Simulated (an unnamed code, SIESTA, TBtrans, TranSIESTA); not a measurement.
**Transport through 3 layers of Pd in Al(100), on the host's in-plane sites**

Which level of theory is enough for the transmission of 3 layers of Pd in Al(100), on the host's in-plane sites? The current runs along the third cell vector; the first and last atoms are layers of the leads.

Method: PBE, numerical atomic orbitals (DZP), PseudoDojo norm-conserving files converted to PSML; other levels are named step by step, in the first sound run; inputs show where later runs differ, in SIESTA 5.4.2, TranSIESTA 5.4.2, TBtrans 5.4.2 and the unnamed code.

This is a report of a sequence of runs, with most program output left out.

In doubt: a PseudoDojo file used here is known to give poor structures and forces (steps 3, 4, 6, 7, 8, 9, 10), which bears on pressures, cells, forces and phonons.

### 1. Set-up

The cell holds 16 atoms: 13 Al and 3 Pd. Cell: a = 2.857 Å, b = 2.857 Å, c = 31.881 Å, α = 90.0°, β = 90.0°, γ = 90.0°. Regions: left electrode layer, 4 atoms (4 Al); scattering region, 8 atoms (5 Al and 3 Pd); right electrode layer, 4 atoms (4 Al). The structure's axis is c.

Structure file:

```xyz
16
Lattice="2.8567 0.0000 0.0000 0.0000 2.8567 0.0000 0.0000 0.0000 31.8810" Properties=species:S:1:pos:R:3 pbc="T T T"
Al    0.0000    0.0000    1.0100
Al    1.4284    1.4284    3.0300
Al    0.0000    0.0000    5.0500
Al    1.4284    1.4284    7.0700
Al    0.0000    0.0000    9.0900
Al    1.4284    1.4284   11.1100
Pd    0.0000    0.0000   13.0568
Pd    1.4284    1.4284   14.9305
Pd    0.0000    0.0000   16.8042
Al    1.4284    1.4284   18.7510
Al    0.0000    0.0000   20.7710
Al    1.4284    1.4284   22.7910
Al    0.0000    0.0000   24.8110
Al    1.4284    1.4284   26.8310
Al    0.0000    0.0000   28.8510
Al    1.4284    1.4284   30.8710
```

### 2. One principal layer of the lead

The half-infinite leads enter through self-energies, which come from the Hamiltonian of one bulk principal layer. This run also gives the lead's Fermi level, to which the junction is matched.

ELEC.fdf

```
SystemLabel ELEC
NumberOfAtoms 4
NumberOfSpecies 2
%block ChemicalSpeciesLabel
  1 13 Al
  2 46 Pd
%endblock ChemicalSpeciesLabel
LatticeConstant 1.0 Ang
%block LatticeVectors
  2.856711 0.000000 0.000000
  0.000000 2.856711 0.000000
  0.000000 0.000000 8.080000
%endblock LatticeVectors
AtomicCoordinatesFormat Ang
%block AtomicCoordinatesAndAtomicSpecies
  0.000000 0.000000 1.010000 1
  1.428356 1.428356 3.030000 1
  0.000000 0.000000 5.050000 1
  1.428356 1.428356 7.070000 1
%endblock AtomicCoordinatesAndAtomicSpecies
XC.Functional GGA
XC.Authors PBE
PAO.BasisSize DZP
PAO.EnergyShift 0.01 Ry
PAO.SplitNorm 0.15
Mesh.Cutoff 300 Ry
ElectronicTemperature 300 K
Spin non-polarized
MaxSCFIterations 200
SCF.MustConverge true
SCF.DM.Tolerance 0.0001
SCF.H.Tolerance 0.001 eV
SCF.Mixer.Method Pulay
SCF.Mixer.Weight 0.05
SCF.Mixer.History 10
WriteMullikenPop 1
%block kgrid.MonkhorstPack
  10 0 0 0.0
  0 10 0 0.0
  0 0 12 0.0
%endblock kgrid.MonkhorstPack
Diag.ParallelOverK true
TS.HS.Save true
TS.DE.Save true
```

Started as:

```sh
$ OMP_NUM_THREADS=1 mpirun -n 8 siesta ELEC.fdf > dzp.lead.out
```

This step gave:

```
free energy                                    : -251.9022 eV
Fermi energy                                   : -4.604 eV
orbitals                                       : 52
largest coupling past the next principal layer : 0 eV
```

SIESTA lists orbital radii in bohr. The longest on the lead's atoms, 7.97 bohr, is 4.22 Å, so two such orbitals overlap up to 8.43 Å; the nearest atoms of layers two apart are 10.30 Å apart. The projectors of the pseudopotentials let the Hamiltonian reach a little farther than the overlap.

The open system couples each principal layer to its neighbours alone. The stored Hamiltonian has no element past the next layer.

### 3. The junction at zero bias, case PBE, DZP

This step: PBE, numerical atomic orbitals (DZP), PseudoDojo norm-conserving files converted to PSML; open system by non-equilibrium Green functions (TranSIESTA 5.4.2).

Now the junction itself. A periodic cycle gives a start, then the density is found from Green functions with open boundaries, summed on a complex contour that starts below the deepest valence shell.

DEV.fdf

```
SystemLabel DEV
NumberOfAtoms 16
NumberOfSpecies 2
%block ChemicalSpeciesLabel
  1 13 Al
  2 46 Pd
%endblock ChemicalSpeciesLabel
LatticeConstant 1.0 Ang
%block LatticeVectors
  2.856711 0.000000 0.000000
  0.000000 2.856711 0.000000
  0.000000 0.000000 31.881047
%endblock LatticeVectors
AtomicCoordinatesFormat Ang
%block AtomicCoordinatesAndAtomicSpecies
  0.000000 0.000000 1.010000 1
  1.428356 1.428356 3.030000 1
  0.000000 0.000000 5.050000 1
  1.428356 1.428356 7.070000 1
  0.000000 0.000000 9.090000 1
  1.428356 1.428356 11.110000 1
  0.000000 0.000000 13.056841 2
  1.428356 1.428356 14.930523 2
  0.000000 0.000000 16.804206 2
  1.428356 1.428356 18.751047 1
  0.000000 0.000000 20.771047 1
  1.428356 1.428356 22.791047 1
  0.000000 0.000000 24.811047 1
  1.428356 1.428356 26.831047 1
  0.000000 0.000000 28.851047 1
  1.428356 1.428356 30.871047 1
%endblock AtomicCoordinatesAndAtomicSpecies
XC.Functional GGA
XC.Authors PBE
PAO.BasisSize DZP
PAO.EnergyShift 0.01 Ry
PAO.SplitNorm 0.15
Mesh.Cutoff 300 Ry
ElectronicTemperature 300 K
Spin non-polarized
MaxSCFIterations 200
SCF.MustConverge true
SCF.DM.Tolerance 0.002
SCF.H.Tolerance 0.03 eV
TS.SCF.DM.Tolerance 0.0001
TS.SCF.H.Tolerance 2.205e-04 Ry
SCF.Mixer.Method Pulay
SCF.Mixer.Weight 0.05
SCF.Mixer.History 10
WriteMullikenPop 1
%block kgrid.MonkhorstPack
  10 0 0 0.0
  0 10 0 0.0
  0 0 2 0.0
%endblock kgrid.MonkhorstPack
%block TS.Elecs
  Left
  Right
%endblock TS.Elecs
%block TS.Elec.Left
  HS ELEC.TSHS
  DM-init bulk
  chemical-potential Left
  semi-inf-direction -A3
  electrode-position 1
  bulk true
  Eta 0.0001 eV
  Out-of-core true
  tbt.Out-of-core false
%endblock TS.Elec.Left
%block TS.Elec.Right
  HS ELEC.TSHS
  DM-init bulk
  chemical-potential Right
  semi-inf-direction +A3
  electrode-position end -1
  bulk true
  Eta 0.0001 eV
  Out-of-core true
  tbt.Out-of-core false
%endblock TS.Elec.Right
%block TS.ChemPots
  Left
  Right
%endblock TS.ChemPots
%block TS.ChemPot.Left
  mu V/2
  contour.eq
    begin
      C-Left
      T-Left
    end
%endblock TS.ChemPot.Left
%block TS.Contour.C-Left
  part circle
  from -110.0 eV + V/2 to -10 kT + V/2
  points 40
  method g-legendre
%endblock TS.Contour.C-Left
%block TS.Contour.T-Left
  part tail
  from prev to inf
  points 10
  method g-fermi
%endblock TS.Contour.T-Left
%block TS.ChemPot.Right
  mu -V/2
  contour.eq
    begin
      C-Right
      T-Right
    end
%endblock TS.ChemPot.Right
%block TS.Contour.C-Right
  part circle
  from -110.0 eV - V/2 to -10 kT - V/2
  points 40
  method g-legendre
%endblock TS.Contour.C-Right
%block TS.Contour.T-Right
  part tail
  from prev to inf
  points 10
  method g-fermi
%endblock TS.Contour.T-Right
TS.Elecs.Neglect.Principal true
TS.Contours.Eq.Pole 2.5 eV
%block TS.Contours.nEq
  neq
%endblock TS.Contours.nEq
%block TS.Contour.nEq.neq
  part line
  from -|V|/2 - 5 kT to |V|/2 + 5 kT
  delta 0.02 eV
  method mid-rule
%endblock TS.Contour.nEq.neq
Diag.ParallelOverK true
SaveElectrostaticPotential true
DM.UseSaveDM true
SolutionMethod transiesta
TS.Voltage 0 eV
TS.SCF.dQ.Converge false
TS.Contours.nEq.Eta 0.005 eV
```

Started as:

```sh
$ OMP_NUM_THREADS=1 mpirun -n 8 siesta DEV.fdf > dzp.scf0.out
```

This step gave:

```
orbitals                         : 226
excess charge of the open region : -0.00263 e
```

The open region is not held to a fixed charge; it ends 0.0026 electron under neutrality, which is small. The largest force on an atom between the electrode layers and over 3 Å from them is 1.8 eV/Å, so this geometry lies well off its minimum at this level.

### 4. T(E) at 0 V, case PBE, DZP

This step: PBE, numerical atomic orbitals (DZP), PseudoDojo norm-conserving files converted to PSML; open system by non-equilibrium Green functions (TBtrans 5.4.2).

With the Hamiltonian fixed, the transmission follows on an energy grid along the real axis; no further self-consistency is needed.

TBT.fdf

```
TS.Voltage 0 eV
%block TBT.k
  18 0 0 0.0
  0 18 0 0.0
  0 0 1 0.0
%endblock TBT.k
%block TBT.Contour.line
  from -1.02 eV to 1.02 eV
  delta 0.04 eV
  method mid-rule
%endblock TBT.Contour.line
TBT.T.Bulk true
TBT.DOS.Gf true
TBT.T.Eig 0
TBT.Elecs.Eta 0.0001 eV
%include DEV.fdf
```

Started as:

```sh
$ OMP_NUM_THREADS=1 mpirun -n 8 tbtrans TBT.fdf > dzp.tbt0.out
```

This step gave:

| Quantity | Value |
| --- | --- |
| transmission at the Fermi level | 0.3937 |
| open channels of the lead | 1.682 |
| conductance | 0.3802 G₀ |
| conductance per area | 3.61e14 S/m² |

One spin. Transmission against energy, zero at the Fermi level:

```csv
energy (eV),transmission
-1.000,0.693
-0.960,0.675
-0.880,0.622
-0.840,0.597
-0.800,0.571
-0.720,0.476
-0.680,0.429
-0.640,0.460
-0.560,0.374
-0.520,0.350
-0.440,0.357
-0.400,0.343
-0.360,0.297
-0.280,0.300
-0.240,0.299
-0.200,0.309
-0.120,0.333
-0.080,0.336
-0.040,0.361
0.000,0.394
0.040,0.389
0.080,0.400
0.120,0.411
0.200,0.396
0.240,0.391
0.280,0.389
0.360,0.376
0.400,0.390
0.440,0.415
0.520,0.448
0.560,0.445
0.640,0.471
0.680,0.479
0.720,0.487
0.800,0.469
0.840,0.466
0.880,0.472
0.960,0.499
1.000,0.518
```

At the mean Fermi level; k in fractions of b1, b2. Transmission by k, the first 40 of 164 rows:

```csv
k1,k2,weight,t
-0.4444,0,0.006173,0.9311
-0.3889,0,0.006173,0.05208
-0.3333,0,0.006173,0.9974
-0.2778,0,0.006173,0.3451
-0.2222,0,0.006173,0.3986
-0.1667,0,0.006173,0.353
-0.1111,0,0.006173,0.3359
-0.05556,0,0.006173,0.4803
0,0,0.003086,0.7226
0.5,0,0.003086,1.101
-0.4444,0.05556,0.006173,0.8929
-0.3889,0.05556,0.006173,0.04091
-0.3333,0.05556,0.006173,0.1636
-0.2778,0.05556,0.006173,0.3976
-0.2222,0.05556,0.006173,0.4543
-0.1667,0.05556,0.006173,0.3839
-0.1111,0.05556,0.006173,0.3215
-0.05556,0.05556,0.006173,0.3717
0,0.05556,0.006173,0.4803
0.05556,0.05556,0.006173,0.3717
0.1111,0.05556,0.006173,0.3215
0.1667,0.05556,0.006173,0.3839
0.2222,0.05556,0.006173,0.4543
0.2778,0.05556,0.006173,0.3976
0.3333,0.05556,0.006173,0.1636
0.3889,0.05556,0.006173,0.04091
0.4444,0.05556,0.006173,0.8929
0.5,0.05556,0.006173,0.7066
-0.4444,0.1111,0.006173,0.06723
-0.3889,0.1111,0.006173,0.998
-0.3333,0.1111,0.006173,0.03926
-0.2778,0.1111,0.006173,0.7133
-0.2222,0.1111,0.006173,0.8129
-0.1667,0.1111,0.006173,0.5955
-0.1111,0.1111,0.006173,0.3846
-0.05556,0.1111,0.006173,0.3215
0,0.1111,0.006173,0.3359
0.05556,0.1111,0.006173,0.3215
0.1111,0.1111,0.006173,0.3846
0.1667,0.1111,0.006173,0.5955
```

Mulliken DOS an atom, one spin over height of the atomic layer and energy from the Fermi level.

Ten even steps from '_' (0.12 states/eV) to '@' (1.47 states/eV), each cell a mean:
```
________________
________________
________________
________________
________________
______..________
________________
________________
________________
______..________
..__::::++--%%++
____..--..______
______--________
____..--..______
____::**::______
____++@@++______
____==@@==______
____==@@==______
____--%%--______
____::##::______
____::==::______
____::##::______
```
Columns: height of the atomic layer (Å) from 9.09 to 22.8; rows upwards: energy from the Fermi level (eV) from -1 to 1.

One spin. Table of open channels of the lead by energy, zero at the Fermi level:

```csv
energy (eV),open channels of the lead
-1.000,1.55
-0.920,1.56
-0.800,1.56
-0.720,1.56
-0.600,1.53
-0.520,1.56
-0.440,1.55
-0.320,1.51
-0.240,1.51
-0.160,1.51
-0.040,1.71
0.000,1.68
0.040,1.71
0.160,1.70
0.240,1.80
0.320,1.69
0.440,1.70
0.520,1.68
0.600,1.70
0.720,1.75
0.800,1.73
0.920,1.84
1.000,1.86
```

One spin; device region. The density of states, device by energy, zero at the Fermi level; read off at these points:

```csv
energy (eV),"density of states, device (states/eV)"
-1.000,2.51
-0.960,3.35
-0.920,2.56
-0.880,2.46
-0.800,2.47
-0.720,2.94
-0.640,4.47
-0.600,3.41
-0.520,3.72
-0.440,3.83
-0.360,3.55
-0.320,2.35
-0.240,1.96
-0.160,1.74
-0.120,1.87
-0.040,1.80
0.000,2.29
0.040,9.24
0.120,1.62
0.160,1.49
0.240,1.42
0.320,1.57
0.360,1.35
0.440,1.37
0.520,1.46
0.600,1.53
0.640,1.40
0.720,1.75
0.800,1.42
0.880,1.26
0.920,1.29
1.000,1.47
```

The conductance is 0.380 G0. By hand: With G0 = 2e²/h = 77.48 µS, G = 0.380 × 77.48 µS = 29.5 µS, a resistance of 33.9 kΩ a cell. Per area that is a resistance of 0.00277 Ω µm², or 2.14 fΩ m² once the contact resistance of the lead's 1.684 channels (thermal mean) is taken off.

### 5. The same cell by plane waves

This step: PBE, plane waves with PAW; transmission by layers (unnamed code).

Plane waves have no basis tied to the atoms, so this run checks the orbital bases from outside. It uses PAW potentials and a periodic cell whose end atoms stand for the leads. Level: PBE, plane waves with PAW; transmission by layers.

input.yaml

```yaml
crystal:
  lattice:
    - [2.856711396, 0.0, 0.0]
    - [0.0, 2.856711396, 0.0]
    - [0.0, 0.0, 31.8810467111]
  atoms:
    - { symbol: Al, position: [0.0, 0.0, 0.0316802647] }
    - { symbol: Al, position: [0.5, 0.5, 0.0950407942] }
    - { symbol: Al, position: [0.0, 0.0, 0.1584013237] }
    - { symbol: Al, position: [0.5, 0.5, 0.2217618532] }
    - { symbol: Al, position: [0.0, 0.0, 0.2851223827] }
    - { symbol: Al, position: [0.5, 0.5, 0.3484829121] }
    - { symbol: Pd, position: [0.0, 0.0, 0.4095486963] }
    - { symbol: Pd, position: [0.5, 0.5, 0.4683197353] }
    - { symbol: Pd, position: [0.0, 0.0, 0.5270907742] }
    - { symbol: Al, position: [0.5, 0.5, 0.5881565584] }
    - { symbol: Al, position: [0.0, 0.0, 0.6515170879] }
    - { symbol: Al, position: [0.5, 0.5, 0.7148776173] }
    - { symbol: Al, position: [0.0, 0.0, 0.7782381468] }
    - { symbol: Al, position: [0.5, 0.5, 0.8415986763] }
    - { symbol: Al, position: [0.0, 0.0, 0.9049592058] }
    - { symbol: Al, position: [0.5, 0.5, 0.9683197353] }
kpoints:
  mp_grid: { grid: [10, 10, 1] }
hamiltonian:
  xc: pbe
scf:
  occupations: { method: fermi_dirac, width: 0.05 }
output:
  transmission: { leads: [[0, 2]], e_range: [-1.0, 1.0], de: 0.04, kmesh: [18, 18] }
  write_potential: true
  write_density: true
  volumetric_format: npy
```

Started as:

```sh
$ dft run input.yaml --threads 8 --pin off --max-ram 16384MiB --backend cpu --events-out ev --progress --plain --runs-dir out
```

Run time: 29 s. Hardware: 8 threads; peak memory 1.2 GiB; 3.4 min of CPU time.

This step gave:

```yaml
free_energy: -27907.7609 eV
transmission_at_the_fermi_level: 0.4198
```

One spin. Transmission against energy, zero at the Fermi level:

```csv
energy (eV),transmission
-1.000,0.682
-0.920,0.648
-0.800,0.574
-0.720,0.486
-0.600,0.445
-0.520,0.352
-0.480,0.378
-0.440,0.355
-0.320,0.316
-0.240,0.323
-0.160,0.343
-0.040,0.380
0.000,0.420
0.040,0.398
0.120,0.445
0.160,0.409
0.240,0.401
0.320,0.411
0.440,0.447
0.520,0.457
0.600,0.477
0.720,0.506
0.800,0.476
0.920,0.502
1.000,0.547
```

One spin. Open channels of the lead against energy, zero at the Fermi level:

```csv
energy (eV),open channels of the lead
-1.000,1.55
-0.960,1.55
-0.880,1.56
-0.840,1.56
-0.800,1.56
-0.720,1.56
-0.680,1.53
-0.640,1.53
-0.560,1.53
-0.520,1.53
-0.440,1.55
-0.400,1.51
-0.360,1.51
-0.280,1.51
-0.240,1.53
-0.200,1.55
-0.120,1.53
-0.080,1.56
-0.040,1.71
0.000,1.73
0.040,1.71
0.080,1.71
0.120,1.71
0.200,1.75
0.240,1.80
0.280,1.80
0.360,1.70
0.400,1.68
0.440,1.70
0.520,1.68
0.560,1.70
0.640,1.75
0.680,1.75
0.720,1.77
0.800,1.75
0.840,1.77
0.880,1.77
0.960,1.86
1.000,1.89
```

The transmission at the Fermi level is 0.420.

The transmission at the Fermi level comes to 0.420.

### 6. The junction at zero bias, case two zetas on s and p semicore shells

This step: PBE, numerical atomic orbitals (DZP), PseudoDojo norm-conserving files converted to PSML; open system by non-equilibrium Green functions (TranSIESTA 5.4.2).

Changed here: two zetas on s and p semicore shells. A second zeta on the semicore shells lowers the energy and can shift d bands. The electrode was run again at this level first.

Changes to DEV.fdf since step 3:

```diff
@@ -50,2 +50,13 @@
 WriteMullikenPop 1
+%block PAO.Basis
+Pd 4
+  n=4 0 2
+    0.0 0.0
+  n=5 0 2 P 1
+    0.0 0.0
+  n=4 1 2
+    0.0 0.0
+  n=4 2 2
+    0.0 0.0
+%endblock PAO.Basis
 %block kgrid.MonkhorstPack
```

Started as:

```sh
$ OMP_NUM_THREADS=1 mpirun -n 8 siesta DEV.fdf > semicore.scf0.out
```

The open region is not held to a fixed charge; it ends 0.0023 electron under neutrality, which is small. The largest force on an atom between the electrode layers and over 3 Å from them is 1.8 eV/Å, so this geometry lies well off its minimum at this level.

### 7. T(E) at 0 V, case two zetas on s and p semicore shells

This step: PBE, numerical atomic orbitals (DZP), PseudoDojo norm-conserving files converted to PSML; open system by non-equilibrium Green functions (TBtrans 5.4.2).

TBT.fdf is that of step 4.

Started as:

```sh
$ OMP_NUM_THREADS=1 mpirun -n 8 tbtrans TBT.fdf > semicore.tbt0.out
```

One spin. The transmission by energy, zero at the Fermi level:

```csv
energy (eV),transmission
-1.000,0.692
-0.920,0.634
-0.880,0.624
-0.800,0.574
-0.720,0.486
-0.640,0.458
-0.600,0.450
-0.520,0.347
-0.440,0.352
-0.360,0.335
-0.320,0.315
-0.240,0.316
-0.160,0.323
-0.120,0.338
-0.040,0.370
0.000,0.398
0.040,0.390
0.120,0.414
0.160,0.409
0.240,0.392
0.320,0.400
0.360,0.381
0.440,0.425
0.520,0.453
0.600,0.463
0.640,0.478
0.720,0.495
0.800,0.470
0.880,0.479
0.920,0.488
1.000,0.528
```

The conductance is 0.385 G0, 1.3 % over that of the case PBE, DZP. Per area that is a resistance of 0.00273 Ω µm², or 2.11 fΩ m² once the contact resistance of the lead's 1.684 channels (thermal mean) is taken off.

### 8. Self-consistent junction, 0 V

This step: PBE, numerical atomic orbitals (TZP), PseudoDojo norm-conserving files converted to PSML; open system by non-equilibrium Green functions (TranSIESTA 5.4.2).

Changed here: basis TZP, energy shift 0.002 Ry. A smaller basis is cheaper as a rule and a larger one more complete; the conductance shows what that is worth. The electrode was run again at this level first.

Changes to DEV.fdf since step 6:

```diff
@@ -34,4 +34,4 @@
 XC.Authors PBE
-PAO.BasisSize DZP
-PAO.EnergyShift 0.01 Ry
+PAO.BasisSize TZP
+PAO.EnergyShift 0.002 Ry
 PAO.SplitNorm 0.15
@@ -50,13 +50,2 @@
 WriteMullikenPop 1
-%block PAO.Basis
-Pd 4
-  n=4 0 2
-    0.0 0.0
-  n=5 0 2 P 1
-    0.0 0.0
-  n=4 1 2
-    0.0 0.0
-  n=4 2 2
-    0.0 0.0
-%endblock PAO.Basis
 %block kgrid.MonkhorstPack
```

Started as:

```sh
$ OMP_NUM_THREADS=1 mpirun -n 8 siesta DEV.fdf > long.scf0.out
```

The run finished with changed settings (basis = "TZP" and shift = 0.002); it serves as a test.

The cycle met its tolerances with 70 electrons missing, so this case is not a sound solution and its transmission is not used. The charge balance is the check that shows it.

Side by side:

```csv
quantity,this run,sound run,difference
orbitals,296,226,70
excess charge of the open region (e),-70,-0.00263,-70.0
```

One result that differs is the excess charge of the open region, -70 e against -0.00263 e.

### 9. Transmission at zero bias

This step: PBE, numerical atomic orbitals (TZP), PseudoDojo norm-conserving files converted to PSML; open system by non-equilibrium Green functions (TBtrans 5.4.2).

TBT.fdf is that of step 7.

Started as:

```sh
$ OMP_NUM_THREADS=1 mpirun -n 8 tbtrans TBT.fdf > long.tbt0.out
```

The run finished with changed settings (basis = "TZP" and shift = 0.002); it serves as a test.

The cycle met its tolerances with 70 electrons missing, so this case is not a sound solution and its transmission is not used. The charge balance is the check that shows it.

Side by side:

```csv
quantity,this run,sound run,difference
transmission at the Fermi level,6.642e-5,0.39367,-0.394
open channels of the lead,1.7063,1.6816,0.0246
conductance (G₀),7.059e-5,0.38023,-0.380
conductance per area (S/m²),6.702e10,3.610e14,-3.6e14
```

The two runs differ clearly in the transmission at the Fermi level: 6.6e-5 against 0.394.

### 10. Self-consistent junction, 0 V, case basis TZP

This step: PBE, numerical atomic orbitals (TZP), PseudoDojo norm-conserving files converted to PSML; open system by non-equilibrium Green functions (TranSIESTA 5.4.2).

Changed here: basis TZP. A smaller basis is cheaper as a rule and a larger one more complete; the conductance shows what that is worth. The electrode was run again at this level first.

Changes to DEV.fdf since step 8:

```diff
@@ -35,3 +35,3 @@
 PAO.BasisSize TZP
-PAO.EnergyShift 0.002 Ry
+PAO.EnergyShift 0.01 Ry
 PAO.SplitNorm 0.15
```

Started as:

```sh
$ OMP_NUM_THREADS=1 mpirun -n 8 siesta DEV.fdf > tzp.scf0.out
```

The open region is not held to a fixed charge; it ends 0.0021 electron under neutrality, which is small. The largest force on an atom between the electrode layers and over 3 Å from them is 1.8 eV/Å, so this geometry lies well off its minimum at this level.

[end of part 1 of 2]

[Logs are printed without paths, hosts, clocks, repeated set-up lines and the standing remarks that a program may print on its own settings, such as how far it seeks lower states.]

[Hosts, paths, dates, database ids (printed as entryN), source tags and the programs' standing remarks are cut or masked in the printed files.]
